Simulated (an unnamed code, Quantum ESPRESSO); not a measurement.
# Thickness dependence of honeycomb AsSb, part 6 of 7

Wanted: polarisability and band edges of honeycomb AsSb, layer by layer.

Quantum ESPRESSO 7.5; plane-wave DFT, PBE, PseudoDojo norm-conserving pseudopotentials; geometry by the unnamed code with PAW datasets.

So far. Step 13 (Electrostatic potential, 2 layers): The slope in the vacuum is 0.100 eV/Å for an applied 0.10 V/Å, as it should be. Step 14 (Band structure, 2 layers: no field): Along this path the valence top lies at Γ and the conduction bottom between Γ and M.

## (16) Geometry from the unnamed code, 3 layers

Level of this step: plane-wave DFT, PBE-D3(BJ), unnamed-code PAW (unnamed code).

System of this step: honeycomb AsSb, 3 layers, AA' stacking. The cell holds 6 atoms: 3 Sb and 3 As. Its edges and angles: a = 3.860 Å, b = 3.860 Å, c = 28.160 Å, α = 90.0°, β = 90.0°, γ = 120.0°. It derives from AsSb. Vacuum lies along c.

input.yaml reads:

```yaml
crystal:
  lattice:
    - [3.86, 0.0, 0.0]
    - [-1.93, 3.3428580586, 0.0]
    - [0.0, 0.0, 28.16]
  atoms:
    - { symbol: Sb, position: [0.6666666667, 0.3333333333, 0.3018465909] }
    - { symbol: As, position: [0.3333333333, 0.6666666667, 0.3558238636] }
    - { symbol: Sb, position: [0.3333333333, 0.6666666667, 0.4730113636] }
    - { symbol: As, position: [0.6666666667, 0.3333333333, 0.5269886364] }
    - { symbol: Sb, position: [0.6666666667, 0.3333333333, 0.6441761364] }
    - { symbol: As, position: [0.3333333333, 0.6666666667, 0.6981534091] }
kpoints:
  mp_grid: { grid: [6, 6, 1] }
hamiltonian:
  xc: pbe
  dispersion: d3bj
scf:
  occupations: { method: fermi_dirac, width: 0.05 }
  convergence: { dr2_threshold: 1.0e-08 }
efield:
  axis: 3
  dipole_correction: true
  ramp_position: 0.97
  ramp_width: 0.04
relax:
  f_tol: 0.01
  cell: { fix: [c, alpha, beta] }
output:
  write_potential: true
  write_density: true
  volumetric_format: npy
```

Run with:

```
> dft run input.yaml --threads 4 --pin off --max-ram 8192MiB --backend cpu --events-out ev --progress --plain --runs-dir out
```

Numbers of over 12 decimals in the logs are rounded to 6 here.

The log of the run:

```text
[...]
Crystal: 6 atoms, lattice volume = 363.361 Å³
Basis set: ecut = 420 eV, 7115 PW (Γ), exchange–correlation on 54×54×384 points (8 copies of the dense FFT grid, shifted against one another)
Bands: 54, of which v1, the nominal top of the filled ones, is band 45 counted from 1 (44 counted from 0)
Symmetry: 6 space group operations
[...]
k-points: 7 of 36 (time reversal used)
[...]
SCF iter   1: F=—  HF=-34023.105967 eV  |F-HF|=—  |Δ(HF+E_count)|=         —  Δρ=2.40e-3  dr2=5.99e-1  ethr=1.77e-3  p=-0.090 e·Å  D=-4.47e-2 V/Å  ΔV_dip=1.26 eV  dr2_dipole=4.88e-1  V_vac-E_F(+/−)=4.98/3.72 eV  ⟨swp⟩=8.3  Hψ=1601  notcnv=0
[...]
SCF iter  12: F=-34023.066743 eV  HF=-34023.066743 eV  |F-HF|=3.54e-9  |Δ(HF+E_count)|=   2.49e-8  Δρ=6.46e-7  dr2=3.85e-9  ethr=1.11e-11  p=-0.031 e·Å  D=-1.54e-2 V/Å  ΔV_dip=0.43 eV  dr2_dipole=5.59e-10  V_vac-E_F(+/−)=4.42/3.99 eV  ⟨swp⟩=9.0  Hψ=2359  notcnv=0
SCF 1 converged in 12 iterations: F = -34023.066743 eV  dr2 = 3.85e-9
[...]
relax step   1: F+E_penalty+E_count = -34023.06674304 eV  Δ(F+E_penalty+E_count) = +0.000e0 eV  max|allowed force component| = 3.702e-1 eV/Å  Δτ_max = 0.0000 Å  P = +0.071 GPa  Ω = 363.361 Å³  fix = [c, alpha, beta]  reactions: c +0.376 GPa  (12 SCF iters, accepted)
Crystal: 6 atoms, lattice volume = 368.053 Å³
Basis set: ecut = 420 eV, 7271 PW (Γ), exchange–correlation on 54×54×384 points (8 copies of the dense FFT grid, shifted against one another)
[...]
SCF iter  10: F=-34023.070673 eV  HF=-34023.070673 eV  |F-HF|=2.59e-9  |Δ(HF+E_count)|=   5.68e-9  Δρ=4.81e-7  dr2=3.80e-9  ethr=1.11e-11  p=-0.034 e·Å  D=-1.69e-2 V/Å  ΔV_dip=0.48 eV  dr2_dipole=2.05e-9  V_vac-E_F(+/−)=4.53/4.05 eV  ⟨swp⟩=8.7  Hψ=2210  notcnv=0
SCF 2 converged in 10 iterations: F = -34023.070673 eV  dr2 = 3.80e-9
relax step   2: F+E_penalty+E_count = -34023.07067252 eV  Δ(F+E_penalty+E_count) = -3.929e-3 eV  max|allowed force component| = 7.520e-1 eV/Å  Δτ_max = 0.1946 Å  P = +0.720 GPa  Ω = 368.053 Å³  energy of the carried Pulay correction = -3.798e-4 eV  fix = [c, alpha, beta]  reactions: c +1.720 GPa  (10 SCF iters, accepted)
Crystal: 6 atoms, lattice volume = 363.933 Å³
Basis set: ecut = 420 eV, 7151 PW (Γ), exchange–correlation on 54×54×384 points (8 copies of the dense FFT grid, shifted against one another)
[...]
SCF iter  11: F=-34023.181141 eV  HF=-34023.181141 eV  |F-HF|=5.24e-10  |Δ(HF+E_count)|=   5.15e-9  Δρ=5.57e-7  dr2=1.14e-9  ethr=1.11e-11  p=-0.043 e·Å  D=-2.15e-2 V/Å  ΔV_dip=0.61 eV  dr2_dipole=2.59e-10  V_vac-E_F(+/−)=4.65/4.05 eV  ⟨swp⟩=8.0  Hψ=2181  notcnv=0
SCF 3 converged in 11 iterations: F = -34023.181141 eV  dr2 = 1.14e-9
relax step   3: F+E_penalty+E_count = -34023.18114095 eV  Δ(F+E_penalty+E_count) = -1.105e-1 eV  max|allowed force component| = 8.627e-2 eV/Å  Δτ_max = 0.1944 Å  P = -0.005 GPa  Ω = 363.933 Å³  energy of the carried Pulay correction = -4.655e-5 eV  fix = [c, alpha, beta]  reactions: c +0.487 GPa  (11 SCF iters, accepted)
[...]
relax step   4: F+E_penalty+E_count = -34023.20196815 eV  Δ(F+E_penalty+E_count) = -2.083e-2 eV  max|allowed force component| = 6.554e-2 eV/Å  Δτ_max = 0.1281 Å  P = -0.100 GPa  Ω = 361.360 Å³  energy of the carried Pulay correction = +1.635e-4 eV  fix = [c, alpha, beta]  reactions: c +0.130 GPa  (10 SCF iters, accepted)
[...]
relax step   5: F+E_penalty+E_count = -34023.21027927 eV  Δ(F+E_penalty+E_count) = -8.311e-3 eV  max|allowed force component| = 2.442e-2 eV/Å  Δτ_max = 0.1232 Å  P = -0.027 GPa  Ω = 358.421 Å³  energy of the carried Pulay correction = +4.052e-4 eV  fix = [c, alpha, beta]  reactions: c -0.003 GPa  (11 SCF iters, accepted)
[...]
relax step   6: F+E_penalty+E_count = -34023.21064844 eV  Δ(F+E_penalty+E_count) = -3.692e-4 eV  max|allowed force component| = 6.175e-3 eV/Å  Δτ_max = 0.0283 Å  P = +0.002 GPa  Ω = 358.038 Å³  energy of the carried Pulay correction = +4.368e-4 eV  fix = [c, alpha, beta]  reactions: c +0.008 GPa  (10 SCF iters, accepted)
[...]
relax step   7: F+E_penalty+E_count = -34023.21066852 eV  Δ(F+E_penalty+E_count) = -2.008e-5 eV  max|allowed force component| = 6.109e-3 eV/Å  Δτ_max = 0.0117 Å  P = +0.006 GPa  Ω = 357.841 Å³  energy of the carried Pulay correction = +4.531e-4 eV  fix = [c, alpha, beta]  reactions: c -0.002 GPa  (8 SCF iters, accepted)
[...]
SCF iter   4: F=-34023.210228 eV  HF=-34023.210228 eV  |F-HF|=3.75e-9  |Δ(HF+E_count)|=   1.63e-9  Δρ=7.64e-7  dr2=3.82e-9  ethr=1.11e-11  p=-0.051 e·Å  D=-2.57e-2 V/Å  ΔV_dip=0.72 eV  dr2_dipole=1.51e-9  V_vac-E_F(+/−)=4.79/4.07 eV  ⟨swp⟩=8.7  Hψ=2457  notcnv=0
SCF 8 converged in 4 iterations: F = -34023.210228 eV  dr2 = 3.82e-9
relax step   8: F+E_penalty+E_count = -34023.21022825 eV  Δ(F+E_penalty+E_count) = +4.403e-4 eV  max|allowed force component| = 6.142e-3 eV/Å  Δτ_max = 0.0000 Å  P = +0.006 GPa  Ω = 357.841 Å³  fix = [c, alpha, beta]  reactions: c -0.002 GPa  stress off target by 1.05e-2 GPa on what of the cell is left free  SCF on the basis re-selected at this cell (its energy is not comparable with the rows above)  (4 SCF iters)
[...]
SCF converged after 4 iterations
Free energy (F): -34023.210228 eV
[...]
Internal energy: -34023.210037 eV  (E = F + TS)
E sigma→0 (E₀):  -34023.210133 eV
Entropy (-TS):   -0.000191 eV (-0.032 meV/atom)
Fermi energy:    1.919798 eV
Dipole field:    D = -0.025657 V/Å  (p = -0.050738 e·Å, saw-weighted, corrected)
Work function:   Φ+ = 4.7932 eV   Φ− = 4.0707 eV
[...]
--- Forces (eV/Å), atoms counted from 1 ---
  atom   1  Sb     0.00000000     0.00000000    -0.00270507
  atom   2  As    -0.00000000     0.00000000     0.00513288
  atom   3  Sb     0.00000000    -0.00000000    -0.00614275
  atom   4  As    -0.00000000     0.00000000     0.00297313
  atom   5  Sb    -0.00000000     0.00000000    -0.00331288
  atom   6  As     0.00000000    -0.00000000     0.00404948
  max |Σ_I F_I| component: 5.20e-6 eV/Å
--- Stress (GPa, compression-positive) ---
        0.010540      -0.000000       0.000000
       -0.000000       0.010540       0.000000
        0.000000       0.000000      -0.002152
  P = ⅓ Tr σ = 0.0063 GPa (0.063 kbar)
--- Band table (eV; the first three rows and the last of 7) ---
  k-point 0: bands = [... 41 lower, 1.2510, 1.4659, 1.4659, 1.4714, 2.8266, 3.2521, 3.5442, 4.3932, ... 5 higher]
  k-point 1: bands = [... 41 lower, 0.6656, 0.7596, 0.8795, 1.5490, 3.1221, 3.3975, 3.6665, 4.6769, ... 5 higher]
  k-point 2: bands = [... 41 lower, -0.0760, 0.0830, 0.4145, 0.8890, 2.2851, 2.7266, 3.1724, 4.3125, ... 5 higher]
  k-point 6: bands = [... 41 lower, -0.6666, -0.6594, -0.3222, -0.1179, 2.5008, 2.8717, 3.2715, 4.5284, ... 5 higher]
--- Relaxed structure (7 steps of the walk, 7 accepted, 1 SCFs on fresh bases) ---
[...]
cell:  # Å, volume = 357.8415 Å³
    - [3.830573, -1.0890286245357502e-18, 0]
    - [-1.915286, 3.317373, 0]
    - [0, 0, 28.16]
  atoms:
    - { symbol: Sb, position: [0.666667, 0.333333, 0.281581] }
    - { symbol: As, position: [0.333333, 0.666667, 0.335405] }
    - { symbol: Sb, position: [0.333333, 0.666667, 0.473212] }
    - { symbol: As, position: [0.666667, 0.333333, 0.527058] }
    - { symbol: Sb, position: [0.666667, 0.333333, 0.664461] }
    - { symbol: As, position: [0.333333, 0.666667, 0.718283] }
```

The job ended after 36 s (4 threads of Intel Xeon at 2.70GHz, shared host; peak memory 0.81 GiB; 2 min of CPU time).

Relaxation path:

```tsv
step	energy less that of the first step (eV)	largest force component (eV/Å)	pressure (GPa)	volume (Å³)
1	0.0000	0.3702	0.07	363.36
2	-0.0039	0.7520	0.72	368.05
3	-0.1144	0.0863	-0.01	363.93
4	-0.1352	0.0655	-0.10	361.36
5	-0.1435	0.0244	-0.03	358.42
6	-0.1439	0.0062	0.00	358.04
7	-0.1439	0.0061	0.01	357.84
8*	-0.1435	0.0061	0.01	357.84
```

Relaxation steps marked * repeat the geometry before them on a plane-wave basis chosen anew for their cell, so energy and pressure can jump there.

Forces are held to the 6 operations that the run works with; a distortion that breaks them can't arise in this run.

```tsv
cell as run	before	after	change
a (Å)	3.860	3.831	-0.8 %
b (Å)	3.860	3.831	-0.8 %
```

The atoms that moved most (Å, along periodic axes as changes of fractional coordinates times the final cell, across vacuum about the mean position):

```tsv
atom	dx	dy	dz	length
As2	0.000	0.000	-0.575	0.575
Sb5	0.000	0.000	0.571	0.571
Sb1	0.000	0.000	-0.571	0.571
As6	0.000	0.000	0.567	0.567
Sb3	0.000	0.000	0.006	0.006
```

The relaxed structure:

```xyz
6
Lattice="3.8306 0.0000 0.0000 -1.9153 3.3174 0.0000 0.0000 0.0000 28.1600" Properties=species:S:1:pos:R:3
Sb    1.9153    1.1058    7.9293
As    0.0000    2.2116    9.4450
Sb    0.0000    2.2116   13.3257
As    1.9153    1.1058   14.8419
Sb    1.9153    1.1058   18.7112
As    0.0000    2.2116   20.2268
```

Read from the output:

- free energy: -34023.2102 eV
- energy at zero smearing: -34023.2101 eV
- Fermi energy: 1.920 eV
- gap by band count: 0.7361 eV
- dipole along the normal: -0.05074 e·Å
- vacuum level at the upper face over a Fermi level inside the gap: 4.793 eV
- vacuum level at the lower face over a Fermi level inside the gap: 4.071 eV

## (17) Ground state, 3 layers: no field

Level of this step: plane-wave DFT, PBE, PseudoDojo norm-conserving pseudopotentials (Quantum ESPRESSO 7.5).

n3.f0.in reads:

```
&control
  prefix = 'n3.f0'
  outdir = './out'
  pseudo_dir = './pseudo'
  calculation = 'scf'
  tprnfor = .true.
  tefield = .true.
  dipfield = .true.
/
&system
  ibrav = 0
  nat = 6
  ntyp = 2
  ecutwfc = 76
  ecutrho = 304
  occupations = 'smearing'
  smearing = 'fd'
  degauss = 0.004
  edir = 3
  emaxpos = 0.97
  eopreg = 0.04
  eamp = 0.0
  nbnd = 49
/
&electrons
  conv_thr = 1e-09
  mixing_beta = 0.4
  electron_maxstep = 120
  mixing_mode = 'plain'
/
ATOMIC_SPECIES
  Sb  121.7600  Sb.dojo-sr-pbe-0.4.1-standard.upf
  As  74.9216  As.dojo-sr-pbe-0.4.1-standard.upf
CELL_PARAMETERS angstrom
  3.83057270654949 -0.00000000000000 -0.00000000000000
  -1.91528635327474 3.31737327491517 0.00000000000000
  -0.00000000000000 -0.00000000000000 28.16000000000000
ATOMIC_POSITIONS crystal
  Sb  0.666666666667 0.333333333333 0.281580956841
  As  0.333333333333 0.666666666667 0.335405496381
  Sb  0.333333333333 0.666666666667 0.473212020633
  As  0.666666666667 0.333333333333 0.527057785016
  Sb  0.666666666667 0.333333333333 0.664461167255
  As  0.333333333333 0.666666666667 0.718282573874
K_POINTS automatic
  6 6 1 0 0 0
```

Run with:

```
> OMP_NUM_THREADS=1 mpirun -n 4 pw.x -nk 2 -in n3.f0.in > n3.f0.out
```

The log of the run:

```text
[banner, memory and clock lines left out]
Program PWSCF v.7.5 starts
[...]
number of electrons       =        90.00
     number of Kohn-Sham states=           49
     kinetic-energy cutoff     =      76.0000  Ry
     charge density cutoff     =     304.0000  Ry
[...]
number of k points=    20  Fermi-Dirac smearing, width (Ry)=  0.0040
[...]
Dense  grid:   215809 G-vectors     FFT dimensions: (  45,  45, 300)
[...]
negative rho (up, down):  2.350E-05 0.000E+00
[...]
Starting wfcs are   54 randomized atomic wfcs
[...]
negative rho (up, down):  1.028E-05 0.000E+00
[...]
estimated scf accuracy    <       0.16893238 Ry
[...]
negative rho (up, down):  8.894E-06 0.000E+00
[...]
estimated scf accuracy    <      37.56542822 Ry
[...]
negative rho (up, down):  5.941E-06 0.000E+00
[...]
estimated scf accuracy    <       0.07524357 Ry
[...]
negative rho (up, down):  3.029E-06 0.000E+00
[...]
estimated scf accuracy    <       0.04655716 Ry
[...]
negative rho (up, down):  3.281E-07 0.000E+00
[...]
estimated scf accuracy    <       0.01938484 Ry
[...]
negative rho (up, down):  9.393E-08 0.000E+00
[...]
estimated scf accuracy    <       0.00853512 Ry
[...]
estimated scf accuracy    <       0.00560431 Ry
[...]
estimated scf accuracy    <       0.00403500 Ry
[...]
estimated scf accuracy    <       0.00318083 Ry
[...]
estimated scf accuracy    <       0.00258693 Ry
[...]
estimated scf accuracy    <       0.00185068 Ry
[...]
estimated scf accuracy    <       0.00001054 Ry
[...]
estimated scf accuracy    <       0.00000092 Ry
[...]
estimated scf accuracy    <       0.00000020 Ry
[...]
estimated scf accuracy    <       0.00000013 Ry
[...]
estimated scf accuracy    <       0.00000003 Ry
[...]
Total length         51.0861 bohr
[...]
estimated scf accuracy    <          9.8E-09 Ry
[...]
Computed dipole along edir(3) :
        Dipole               -0.0910 Ry au,         -0.2312 Debye
        Dipole field         -0.0005 Ry au,
        Potential amp.        0.0484 Ry
        Total length         51.0861 bohr
[...]
the Fermi energy is     2.0790 ev
!    total energy              =   -1182.09385476 Ry
     estimated scf accuracy    <          1.5E-10 Ry
     smearing contrib. (-TS)   =      -0.00002750 Ry
     internal energy E=F+TS    =   -1182.09382726 Ry
[...]
one-electron contribution =   -4733.93351747 Ry
     hartree contribution      =    2385.83778715 Ry
     xc contribution           =    -278.81920911 Ry
     ewald contribution        =    1444.82106910 Ry
     electric field correction =       0.00004307 Ry
     convergence has been achieved in  18 iterations
[...]
Total force =     0.005680     Total SCF correction =     0.000078
[...]
```

This step gave:

- free energy: -16083.2062 eV
- energy at zero smearing: -16083.2060 eV
- Fermi energy: 2.079 eV
- dipole along the normal: -0.04813 e·Å
- valence top, on the run's zero: 1.712 eV
- conduction bottom, on the run's zero: 2.440 eV
- gap by band count: 0.7284 eV

## (18) Electrostatic potential, 3 layers

n3.f0.pot.in reads:

```
&inputpp
  prefix = 'n3.f0'
  outdir = './out'
  filplot = 'n3.f0.pot.dat'
  plot_num = 11
/
```

Run with:

```
> OMP_NUM_THREADS=1 mpirun -n 4 pp.x -in n3.f0.pot.in > n3.f0.pot.out
```

Numbers from this step:

```
slope of the potential above                                          : 1.25e-4 eV/Å
upper vacuum line continued to the top atoms, over the valence top    : 5.151 eV
slope of the potential below                                          : -1.91e-4 eV/Å
lower vacuum line continued to the bottom atoms, over the valence top : 4.465 eV
vacuum level at the upper face over the valence top of the mesh       : 5.152 eV
vacuum level at the lower face over the valence top of the mesh       : 4.466 eV
```

## (19) Self-consistent run, 3 layers: field 0.1 V/Å

n3.f1.in, as its differences from the input of step 17:

```diff
@@ -1,3 +1,3 @@
 &control
-  prefix = 'n3.f0'
+  prefix = 'n3.f1'
   outdir = './out'
@@ -21,3 +21,3 @@
   eopreg = 0.04
-  eamp = 0.0
+  eamp = 0.00194469
   nbnd = 49
@@ -29,2 +29,3 @@
   mixing_mode = 'plain'
+  startingpot = 'file'
 /
```

Run with:

```
> cp -r out/n3.f0.save out/n3.f1.save
> OMP_NUM_THREADS=1 mpirun -n 4 pw.x -nk 2 -in n3.f1.in > n3.f1.out
```

The log of the run:

```text
[banner, memory and clock lines left out]
Program PWSCF v.7.5 starts
[...]
number of electrons       =        90.00
     number of Kohn-Sham states=           49
     kinetic-energy cutoff     =      76.0000  Ry
     charge density cutoff     =     304.0000  Ry
[...]
number of k points=    20  Fermi-Dirac smearing, width (Ry)=  0.0040
[...]
Dense  grid:   215809 G-vectors     FFT dimensions: (  45,  45, 300)
     The initial density is read from file :
[...]
Starting wfcs are   54 randomized atomic wfcs
[...]
estimated scf accuracy    <       0.21030183 Ry
[...]
estimated scf accuracy    <     205.12549766 Ry
[...]
estimated scf accuracy    <       0.02853032 Ry
[...]
estimated scf accuracy    <       0.00977725 Ry
[...]
estimated scf accuracy    <       0.00791279 Ry
[...]
estimated scf accuracy    <       0.00633352 Ry
[...]
estimated scf accuracy    <       0.00500247 Ry
[...]
estimated scf accuracy    <       0.00291685 Ry
[...]
estimated scf accuracy    <       0.00188470 Ry
[...]
estimated scf accuracy    <       0.00145478 Ry
[...]
negative rho (up, down):  3.561E-06 0.000E+00
[...]
estimated scf accuracy    <       0.00057822 Ry
[...]
negative rho (up, down):  1.518E-06 0.000E+00
[...]
estimated scf accuracy    <       0.00004617 Ry
[...]
negative rho (up, down):  7.677E-07 0.000E+00
[...]
estimated scf accuracy    <       0.00000297 Ry
[...]
estimated scf accuracy    <       0.00000207 Ry
[...]
estimated scf accuracy    <       0.00000181 Ry
[...]
estimated scf accuracy    <       0.00000020 Ry
[...]
estimated scf accuracy    <       0.00000012 Ry
[...]
estimated scf accuracy    <       0.00000002 Ry
[...]
estimated scf accuracy    <          7.4E-09 Ry
[...]
Computed dipole along edir(3) :
        Dipole                0.0878 Ry au,          0.2233 Debye
        Dipole field          0.0005 Ry au,
        E field amplitude [Ha a.u.]:  1.9447E-03
        Potential amp.        0.1520 Ry
        Total length         51.0861 bohr
[...]
the Fermi energy is     2.0820 ev
!    total energy              =   -1182.09384817 Ry
     estimated scf accuracy    <          1.2E-10 Ry
     smearing contrib. (-TS)   =      -0.00004720 Ry
     internal energy E=F+TS    =   -1182.09380097 Ry
[...]
one-electron contribution =   -4733.88332658 Ry
     hartree contribution      =    2385.78694691 Ry
     xc contribution           =    -278.81818894 Ry
     ewald contribution        =    1444.82106910 Ry
     electric field correction =      -0.00030147 Ry
     convergence has been achieved in  20 iterations
[...]
Total force =     0.005573     Total SCF correction =     0.000067
[...]
```

Read from the output:

- free energy: -16083.2061 eV
- energy at zero smearing: -16083.2058 eV
- Fermi energy: 2.082 eV
- dipole along the normal: 0.04649 e·Å
- valence top, on the run's zero: 1.744 eV
- conduction bottom, on the run's zero: 2.410 eV
- gap by band count: 0.6657 eV

## (20) Electrostatic potential, 3 layers

n3.f1.pot.in reads:

```
&inputpp
  prefix = 'n3.f1'
  outdir = './out'
  filplot = 'n3.f1.pot.dat'
  plot_num = 11
/
```

Run with:

```
> OMP_NUM_THREADS=1 mpirun -n 4 pp.x -in n3.f1.pot.in > n3.f1.pot.out
```

Read from the output:

| Property | Result |
| --- | --- |
| slope of the potential above | 0.1001 eV/Å |
| upper vacuum line continued to the top atoms, over the valence top | 5.082 eV |
| slope of the potential below | 0.09975 eV/Å |
| lower vacuum line continued to the bottom atoms, over the valence top | 4.513 eV |

The slope in the vacuum is 0.100 eV/Å for an applied 0.10 V/Å, as it should be.

(Continued in part 7 of 7.)

[Logs are printed without paths, hosts, clocks, repeated set-up lines and the standing remarks that a program may print on its own settings, such as how far it seeks lower states.]

[Hosts, paths, dates, database ids (printed as entryN), source tags and the programs' standing remarks are cut or masked in the printed files.]

[Maps of the electrostatic potential energy from the unnamed code leave out the sawtooth potential of an applied field or a dipole correction, so their vacuum need not be flat; planar profiles and work functions include it.]
